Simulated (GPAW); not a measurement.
# Zr2CCl2 MXene monolayer in an electric field, part 2 of 3

Aim: the dipole that a field along the normal induces in Zr2CCl2 MXene monolayer.

GPAW 26.7.0; GPAW, PAW setups; layer in a repeated cell with vacuum, relaxation of atoms and in-plane cell (the session's first sound run).

So far, upper work function (eV): step 3 (the slab's potential) 4.32.

**4. Field on**

Level of this step: GPAW, PAW setups; slab in vacuum (GPAW).

A uniform field along the normal polarises the slab; the atoms stay fixed, so this is the electronic response alone.

Input file run.py:

```python
import json
import numpy as np
from ase import Atoms
from gpaw import GPAW, PW
from gpaw.external import ConstantElectricField

slab = Atoms(
    ['Cl', 'Zr', 'C', 'Zr', 'Cl'],
    positions=[
        [-0.00000, 1.98339, 8.00000],
        [1.71766, 0.99169, 9.78917],
        [0.00000, 0.00000, 10.98407],
        [-0.00000, 1.98339, 12.17897],
        [1.71766, 0.99169, 13.96814]],
    cell=[[3.43532, -0.0, 0.0], [-1.71766, 2.97508, 0.0], [0.0, 0.0, 21.9681]],
    pbc=[True, True, False])

slab.calc = GPAW(mode=PW(500), xc='PBE', kpts={'size': (12, 12, 1), 'gamma': True},
                 occupations={'name': 'fermi-dirac', 'width': 0.05}, nbands='160%',
                 convergence={'density': 1e-05}, maxiter=200,
                 poissonsolver={'dipolelayer': 'xy'},
                 external=ConstantElectricField(-0.2, [0, 0, 1]),
                 symmetry={'tolerance': 1e-3}, txt='slab.txt')
result = {}
energy = slab.get_potential_energy()
fermi = slab.calc.get_fermi_level()
v = slab.calc.get_electrostatic_potential().mean((0, 1)) - fermi
n = slab.calc.get_pseudo_density().mean((0, 1))
L = slab.cell[2, 2]
z = np.arange(len(v)) * L / len(v)
low, high = slab.positions[:, 2].min(), slab.positions[:, 2].max()
below, above = np.interp([low - 5.8, high + 5.8], z, v)
slopes = [np.interp(x, z, np.gradient(v, z)) for x in (low - 5.8, high + 5.8)]
eps = np.array([[slab.calc.get_eigenvalues(k, s) for k in range(len(slab.calc.get_ibz_k_points()))]
                for s in range(slab.calc.get_number_of_spins())]) - fermi
top, bottom = eps[eps < 0].max(), eps[eps > 0].min()
dipole = slab.get_dipole_moment()[2]
print(f'energy {energy:.4f} eV, Fermi level {fermi:.4f} eV, dipole {dipole:.5f} e A')
print(f'potential 5.8 A off the faces, from the Fermi level: lower {below:.4f} eV, upper {above:.4f} eV')
print(f'slope of the potential there: lower {slopes[0]:.5f}, upper {slopes[1]:.5f} eV/A')
print(f'nearest levels on the mesh: {top:.4f} and {bottom:.4f} eV')
print('magnetic moment', round(slab.get_magnetic_moment(), 3))
result.update(energy=energy, fermi=fermi, dipole=dipole, below=below, above=above, slopes=slopes, edges=[top, bottom],
              z=z.tolist(), v=v.tolist(), n=n.tolist(), positions=slab.positions.tolist(),
              forces=slab.get_forces(apply_constraint=False).tolist(), moments=slab.get_magnetic_moments().tolist())
json.dump(result, open('result.json', 'w'))
```

Launch:

```bash
> OMP_NUM_THREADS=1 OPENBLAS_NUM_THREADS=1 python run.py
```

Log:

```text
energy -35.2592 eV, Fermi level 0.7701 eV, dipole -0.08092 e A
potential 5.8 A off the faces, from the Fermi level: lower 3.6100 eV, upper 5.0429 eV
slope of the potential there: lower -0.00050, upper -0.00039 eV/A
nearest levels on the mesh: -0.1562 and 0.0153 eV
magnetic moment 0.0
```

Elapsed: 4.8 min, on 1 thread of Arm Neoverse V1, shared host; peak memory 0.61 GiB.

This step gave:

```yaml
dipole_along_the_normal: -0.08092 e·Å
levels_nearest_the_fermi_level_on_the_mesh: -0.1562, 0.01527 eV from the Fermi level
potential_below_the_slab_the_applied_field_s_own_ramp_left_out: 3.610 eV from the Fermi level
potential_above_the_slab_the_applied_field_s_own_ramp_left_out: 5.043 eV from the Fermi level
```

Electrostatic potential energy of an electron (without an applied field's), less the Fermi level, planar mean against z:

```
z (Å)  electrostatic potential energy of an electron (without an applied field's), less the Fermi level, planar mean (eV)
  0.0                                                                                                                4.33
  0.5                                                                                                                3.61
  1.0                                                                                                                3.61
  1.5                                                                                                                3.61
  2.0                                                                                                                3.61
  2.5                                                                                                                3.61
  3.0                                                                                                                3.61
  3.5                                                                                                                3.61
  4.0                                                                                                                3.61
  4.5                                                                                                                3.61
  5.0                                                                                                                3.61
  5.5                                                                                                                3.60
  6.0                                                                                                                3.57
  6.5                                                                                                                3.36
  7.0                                                                                                                2.18
  7.5                                                                                                               -4.08
  8.0                                                                                                               -17.0
  8.5                                                                                                               -6.46
  9.0                                                                                                               -5.83
  9.5                                                                                                               -16.5
 10.0                                                                                                               -17.8
 10.5                                                                                                               -8.12
 11.0                                                                                                               -10.6
 11.5                                                                                                               -8.19
 12.0                                                                                                               -18.0
 12.5                                                                                                               -15.1
 13.0                                                                                                               -4.68
 13.5                                                                                                               -6.17
 14.0                                                                                                               -15.9
 14.5                                                                                                               -2.13
 15.0                                                                                                                3.69
 15.5                                                                                                                4.79
 16.0                                                                                                                4.99
 16.5                                                                                                                5.03
 17.0                                                                                                                5.04
 17.5                                                                                                                5.04
 18.0                                                                                                                5.04
 18.5                                                                                                                5.04
 19.0                                                                                                                5.04
 19.5                                                                                                                5.04
 20.0                                                                                                                5.04
 20.5                                                                                                                5.04
 21.0                                                                                                                5.04
 21.5                                                                                                                5.04
```

The dipole is now -0.0809 e Å, against 7.0e-4 in the run without a field.

**5. In a field**

run.py: that of step 4 with these lines changed.

```diff
@@ -21,3 +21,3 @@
                  poissonsolver={'dipolelayer': 'xy'},
-                 external=ConstantElectricField(-0.2, [0, 0, 1]),
+                 external=ConstantElectricField(-0.1, [0, 0, 1]),
                  symmetry={'tolerance': 1e-3}, txt='slab.txt')
```

Log:

```text
energy -35.2531 eV, Fermi level 0.7709 eV, dipole -0.04046 e A
potential 5.8 A off the faces, from the Fermi level: lower 3.9669 eV, upper 4.6834 eV
slope of the potential there: lower -0.00028, upper -0.00017 eV/A
nearest levels on the mesh: -0.1562 and 0.0153 eV
magnetic moment 0.0
```

Elapsed: 5.1 min, on 1 thread; peak memory 0.61 GiB.

Numbers from this step:

```yaml
dipole_along_the_normal: -0.04046 e·Å
levels_nearest_the_fermi_level_on_the_mesh: -0.1562, 0.01525 eV from the Fermi level
potential_below_the_slab_the_applied_field_s_own_ramp_left_out: 3.967 eV from the Fermi level
potential_above_the_slab_the_applied_field_s_own_ramp_left_out: 4.683 eV from the Fermi level
```

The electrostatic potential energy of an electron (without an applied field's), less the Fermi level, planar mean oscillates, so the rows of the table below give means over windows of 1.83 Å about each position, cut where the curve ends. Its maxima inside the range that stand out by 2 % of the span (Å: eV): 8.8: -4.08, 10.6: -7.72, 11.4: -7.65, 13.2: -3.68. Its minima: 8.1: -16.7, 9.8: -20.1, 11.0: -10.7, 12.2: -19.9, 13.9: -16.2.

Electrostatic potential energy of an electron (without an applied field's), less the Fermi level, planar mean against z; means over each step:

```
z (Å)  electrostatic potential energy of an electron (without an applied field's), less the Fermi level, planar mean (eV)
 0.92                                                                                                                4.00
 2.75                                                                                                                3.97
 4.58                                                                                                                3.97
 6.41                                                                                                                3.28
 8.23                                                                                                               -8.38
10.07                                                                                                               -13.2
11.89                                                                                                               -13.0
13.73                                                                                                               -7.92
15.55                                                                                                                3.95
17.38                                                                                                                4.68
19.21                                                                                                                4.68
21.05                                                                                                                4.66
```

The dipole is now -0.0405 e Å, against 7.0e-4 in the run without a field.

**6. In a field**

run.py: that of step 5 with these lines changed.

```diff
@@ -21,3 +21,3 @@
                  poissonsolver={'dipolelayer': 'xy'},
-                 external=ConstantElectricField(-0.1, [0, 0, 1]),
+                 external=ConstantElectricField(-0.05, [0, 0, 1]),
                  symmetry={'tolerance': 1e-3}, txt='slab.txt')
```

Log:

```text
energy -35.2516 eV, Fermi level 0.7711 eV, dipole -0.02023 e A
potential 5.8 A off the faces, from the Fermi level: lower 4.1457 eV, upper 4.5040 eV
slope of the potential there: lower -0.00017, upper -0.00006 eV/A
nearest levels on the mesh: -0.1562 and 0.0153 eV
magnetic moment 0.0
```

It took 4.7 min on 1 thread; peak memory 0.61 GiB.

The electrostatic potential energy of an electron (without an applied field's), less the Fermi level, planar mean oscillates, so the rows of the table below give means over windows of 1.83 Å about each position, cut where the curve ends. Its maxima inside the range that stand out by 2 % of the span (Å: eV): 8.8: -3.98, 10.6: -7.70, 11.4: -7.67, 13.2: -3.78. Its minima: 8.1: -16.6, 9.8: -20.0, 11.0: -10.7, 12.2: -19.9, 13.9: -16.3.

Electrostatic potential energy of an electron (without an applied field's), less the Fermi level, planar mean against z; means over each step:

```
z (Å)  electrostatic potential energy of an electron (without an applied field's), less the Fermi level, planar mean (eV)
 0.92                                                                                                                4.16
 2.75                                                                                                                4.15
 4.58                                                                                                                4.14
 6.41                                                                                                                3.45
 8.23                                                                                                               -8.25
10.07                                                                                                               -13.1
11.89                                                                                                               -13.0
13.73                                                                                                               -8.04
15.55                                                                                                                3.78
17.38                                                                                                                4.50
19.21                                                                                                                4.50
21.05                                                                                                                4.49
```

**7. Field on**

run.py: that of step 6 with these lines changed.

```diff
@@ -21,3 +21,3 @@
                  poissonsolver={'dipolelayer': 'xy'},
-                 external=ConstantElectricField(-0.05, [0, 0, 1]),
+                 external=ConstantElectricField(0.05, [0, 0, 1]),
                  symmetry={'tolerance': 1e-3}, txt='slab.txt')
```

Log:

```text
energy -35.2516 eV, Fermi level 0.7711 eV, dipole 0.02023 e A
potential 5.8 A off the faces, from the Fermi level: lower 4.5040 eV, upper 4.1457 eV
slope of the potential there: lower 0.00006, upper 0.00017 eV/A
nearest levels on the mesh: -0.1562 and 0.0153 eV
magnetic moment 0.0
```

Elapsed: 4.8 min, on 1 thread; peak memory 0.61 GiB.

**8. Field on**

run.py: that of step 7 with these lines changed.

```diff
@@ -21,3 +21,3 @@
                  poissonsolver={'dipolelayer': 'xy'},
-                 external=ConstantElectricField(0.05, [0, 0, 1]),
+                 external=ConstantElectricField(0.1, [0, 0, 1]),
                  symmetry={'tolerance': 1e-3}, txt='slab.txt')
```

Log:

```text
energy -35.2531 eV, Fermi level 0.7709 eV, dipole 0.04046 e A
potential 5.8 A off the faces, from the Fermi level: lower 4.6834 eV, upper 3.9669 eV
slope of the potential there: lower 0.00017, upper 0.00028 eV/A
nearest levels on the mesh: -0.1562 and 0.0153 eV
magnetic moment 0.0
```

Wall time 5.1 min (1 thread); peak memory 0.61 GiB.

Table of electrostatic potential energy of an electron (without an applied field's), less the Fermi level, planar mean by z:

z (Å), electrostatic potential energy of an electron (without an applied field's), less the Fermi level, planar mean (eV) and a bar from the least value:
```
      0.0        4.3 ##############################
      0.5        4.7 ##############################
      1.0        4.7 ##############################
      1.5        4.7 ##############################
      2.0        4.7 ##############################
      2.5        4.7 ##############################
      3.0        4.7 ##############################
      3.5        4.7 ##############################
      4.0        4.7 ##############################
      4.5        4.7 ##############################
      5.0        4.7 ##############################
      5.5        4.7 ##############################
      6.0        4.6 ##############################
      6.5        4.4 ##############################
      7.0        3.2 ############################
      7.5       -3.1 ####################
      8.0      -16.2 ###
      8.5       -5.8 ################
      9.0       -5.3 #################
      9.5      -16.0 ###
     10.0      -17.5 #
     10.5       -8.0 #############
     11.0      -10.6 ##########
     11.5       -8.3 #############
     12.0      -18.3 
     12.5      -15.5 ####
     13.0       -5.2 #################
     13.5       -6.9 ###############
     14.0      -16.7 ##
     14.5       -3.1 ####################
     15.0        2.7 ###########################
     15.5        3.7 #############################
     16.0        3.9 #############################
     16.5        4.0 #############################
     17.0        4.0 #############################
     17.5        4.0 #############################
     18.0        4.0 #############################
     18.5        4.0 #############################
     19.0        4.0 #############################
     19.5        4.0 #############################
     20.0        4.0 #############################
     20.5        4.0 #############################
     21.0        4.0 #############################
     21.5        4.0 #############################
```

The dipole is now 0.0405 e Å, against 7.0e-4 in the run without a field.

[end of part 2 of 3]

[Logs are printed without paths, hosts, clocks, repeated set-up lines and the standing remarks that a program may print on its own settings, such as how far it seeks lower states.]

[Hosts, paths, dates, database ids (printed as entryN), source tags and the programs' standing remarks are cut or masked in the printed files.]
